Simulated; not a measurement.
# Changed inputs in constrained RPA: Tl2ReCl6 (started from the K2PtCl6 type) (Fm-3m), part 2 of 2

Aim: hold the target of a cRPA run on Tl2ReCl6 (started from the K2PtCl6 type) (Fm-3m) and move one thing at a time.

Constrained RPA on PBEsol, plane waves, PAW.

So far. Step 3 (Changed: 4×4×4 mesh): On the Re t2g shell, screening brings the on-site interaction from 9.5 eV down to U = 2.49 eV. Step 4 (Changed: accuracy high): On the Re t2g shell, screening brings the on-site interaction from 9.7 eV down to U = 2.46 eV.

The structure was built from a prototype and need not be the compound's stable phase.

### 7. Changed: volume -6 %

The cell differs from the one that the last finished run ended in (a 6.796 → 6.658 Å, b 6.796 → 6.658 Å, c 6.796 → 6.658 Å).

File input.yaml:

```yaml
crystal:
  lattice:
    - [4.7077204199, 0.0, 4.7077204199]
    - [4.7077204199, 4.7077204199, 0.0]
    - [0.0, 4.7077204199, 4.7077204199]
  atoms:
    - { symbol: Tl, position: [0.25, 0.25, 0.25] }
    - { symbol: Tl, position: [0.75, 0.75, 0.75] }
    - { symbol: Re, position: [0.0, 0.0, 0.0] }
    - { symbol: Cl, position: [0.2416794633, 0.2416794633, 0.7583205367] }
    - { symbol: Cl, position: [0.7583205367, 0.7583205367, 0.2416794633] }
    - { symbol: Cl, position: [0.2416794633, 0.7583205367, 0.2416794633] }
    - { symbol: Cl, position: [0.7583205367, 0.2416794633, 0.7583205367] }
    - { symbol: Cl, position: [0.7583205367, 0.2416794633, 0.2416794633] }
    - { symbol: Cl, position: [0.2416794633, 0.7583205367, 0.7583205367] }
kpoints:
  mp_grid: { grid: [4, 4, 4] }
hamiltonian:
  xc: pbesol
scf:
  occupations: { method: gaussian, width: 0.08 }
  n_extra_bands: 19
  max_iter: 150
  lower_state_search: "off"
output:
  crpa:
    kmesh: [2, 2, 2]
    target_bands: [v2, c1]
    projections: [{ species: Re, l: d, shell: 5, orbitals: [dxz, dyz, dxy] }]
  local_orbitals:
    kmesh: [4, 4, 4]
    orbitals: [{ species: Re, l: d, shell: 5, orbitals: [dxz, dyz, dxy] }]
    window: { bands: [v2, c1] }
    seedname: lo
```

Launch:

```
$ dft run input.yaml --threads 4 --pin off --max-ram 14745MiB --backend cpu --events-out ev --progress --plain --runs-dir out
```

Numbers of over 12 decimals in the logs are rounded to 6 here.

The log of the run:

```text
[...]
Crystal: 9 atoms, lattice volume = 208.671 Å³
Basis set: ecut = 420 eV, 4015 PW (Γ)
Bands: 61, of which v1, the nominal top of the filled ones, is band 42 counted from 1 (41 counted from 0)
Symmetry: 48 space group operations
[...]
k-points: 8 of 64
[...]
k-point 7: bands = [... 38 lower, 4.9982, 4.9982, 7.5039, 7.5039, 7.7069, 10.0842, 10.0929, 10.3285, ... 15 higher]
[...]
χ-basis size per q: N_G = 740..754
[...]
Site 2, 5D, 3 of 5 d orbitals (Wannier functions 1, 2, 3; wannier90's mr 2, 3, 5):
      screened: U = 2.3160 eV, U' = 1.8230 eV, J = 0.2059 eV
      screened, to within: U = 5.0e-3 eV, U' = 5.0e-3 eV, J = 4.6e-4 eV
      bare: V = 9.4811 eV, V' = 8.7408 eV, J = 0.3000 eV
[...]
[key lines of the parts left out:]
SCF converged after 7 iterations
Free energy (F): -39700.089537 eV
Fermi energy:    7.310577 eV
```

Run time: 21 s. Hardware: 4 threads of Arm Neoverse V2, shared host; peak memory 1 GiB.

Numbers from this step:

* U: 2.316 eV
* U prime (inter-orbital): 1.823 eV
* J: 0.2059 eV
* bare V: 9.481 eV
* bare J: 0.3000 eV
* stated bound on U: 0.004969 eV
* U over bare V: 0.2443
* electrons in the window: 3
* head of the constrained inverse dielectric matrix: 0.1780
* least eigenvalue of the projection's overlap: 0.5608
* target functions: 3
* bands in the sums: 86
* r.m.s. miss of the model bands: 0.002743 eV
* width of the target bands: 1.018 eV
* weight of the projected orbitals in the window: 0.6538

On the Re t2g shell, screening brings the on-site interaction from 9.5 eV down to U = 2.32 eV.

### 8. Changed: LDA

This step: constrained RPA on LDA, plane waves, PAW.

input.yaml, as its differences from that of step 7:

```diff
@@ -2,5 +2,5 @@
   lattice:
-    - [4.7077204199, 0.0, 4.7077204199]
-    - [4.7077204199, 4.7077204199, 0.0]
-    - [0.0, 4.7077204199, 4.7077204199]
+    - [4.80582603, 0.0, 4.80582603]
+    - [4.80582603, 4.80582603, 0.0]
+    - [0.0, 4.80582603, 4.80582603]
   atoms:
@@ -18,3 +18,3 @@
 hamiltonian:
-  xc: pbesol
+  xc: lda
 scf:
@@ -29,6 +29 @@
     projections: [{ species: Re, l: d, shell: 5, orbitals: [dxz, dyz, dxy] }]
-  local_orbitals:
-    kmesh: [4, 4, 4]
-    orbitals: [{ species: Re, l: d, shell: 5, orbitals: [dxz, dyz, dxy] }]
-    window: { bands: [v2, c1] }
-    seedname: lo
```

The log of the run:

```text
[...]
Crystal: 9 atoms, lattice volume = 221.990 Å³
Basis set: ecut = 420 eV, 4285 PW (Γ)
Bands: 61, of which v1, the nominal top of the filled ones, is band 42 counted from 1 (41 counted from 0)
Symmetry: 48 space group operations
[...]
k-points: 8 of 64
[...]
k-point 7: bands = [... 38 lower, 3.9477, 3.9477, 6.4320, 6.4320, 6.6172, 8.8235, 8.9564, 9.1676, ... 15 higher]
[...]
χ-basis size per q: N_G = 790..821
[...]
Site 2, 5D, 3 of 5 d orbitals (Wannier functions 1, 2, 3; wannier90's mr 2, 3, 5):
      screened: U = 2.4058 eV, U' = 1.8950 eV, J = 0.2149 eV
      screened, to within: U = 5.2e-3 eV, U' = 5.2e-3 eV, J = 4.7e-4 eV
      bare: V = 9.6806 eV, V' = 8.9203 eV, J = 0.3142 eV
[...]
[key lines of the parts left out:]
SCF converged after 9 iterations
Free energy (F): -39171.892394 eV
Fermi energy:    6.274559 eV
```

Wall time 19 s (4 threads); peak memory 1 GiB; 70 s of CPU time.

Numbers from this step:

| Property | Result |
| --- | --- |
| U | 2.406 eV |
| U prime (inter-orbital) | 1.895 eV |
| J | 0.2149 eV |
| bare V | 9.681 eV |
| bare J | 0.3142 eV |
| stated bound on U | 0.005159 eV |
| U over bare V | 0.2485 |
| electrons in the window | 3.000 |
| head of the constrained inverse dielectric matrix | 0.1892 |
| least eigenvalue of the projection's overlap | 0.5881 |
| target functions | 3 |
| bands in the sums | 86 |
| width of the target bands | 0.8792 eV |
| weight of the projected orbitals in the window | 0.6698 |

On the Re t2g shell, screening brings the on-site interaction from 9.7 eV down to U = 2.41 eV.

### 9. Side by side

Times are wall times on 4 threads of Arm Neoverse V2, shared host, good to a factor of about two.

```csv
run,bare V (eV),U (eV),J (eV),bound on U (eV),width (eV),time
target window,9.72,2.460,0.216,0.0053,0.86,20 s
4×4×4 mesh,9.53,2.491,0.215,0.0057,0.86,3.2 min
accuracy high,9.72,2.461,0.217,0.0003,0.86,33 s
volume -6 %,9.48,2.316,0.206,0.0050,1.02,21 s
LDA,9.68,2.406,0.215,0.0052,0.88,19 s
```

### 10. Summary of results

| Property | Result |
| --- | --- |
| target window | U 2.46 eV, J 0.22 eV |
| 4×4×4 mesh | U 2.49 eV, J 0.21 eV |
| accuracy high | U 2.46 eV, J 0.22 eV |
| volume -6 % | U 2.32 eV, J 0.21 eV |
| LDA | U 2.41 eV, J 0.21 eV |

In words: 4×4×4 mesh moves U by +0.03 eV at 9.5 times the time. Accuracy high moves U by +0.001 eV (within the solver's bounds, for the mean over orbitals). Volume -6 % moves U by −0.14 eV. LDA moves U by −0.05 eV. The printed bound covers the solver alone, not the mesh. The parent state is non-magnetic and the interaction static (zero frequency); U depends on the window and the orbitals, so it belongs to this model alone. Spin-orbit coupling, which is strong for atoms this heavy, is left out. Coarse meshes can leave U off its limit, most where the target bands are metallic.

[Paths, hosts, dates, memory and timing lines, banners, echoed tables and standing remarks are left out of the program output.]

[Logs are printed without paths, hosts, clocks, repeated set-up lines and the standing remarks that a program may print on its own settings, such as how far it seeks lower states.]

[Runs of the session that timed out or met a known fault of the program may be left out.]

[Hosts, paths, dates, database ids (printed as entryN), source tags and the programs' standing remarks are cut or masked in the printed files.]
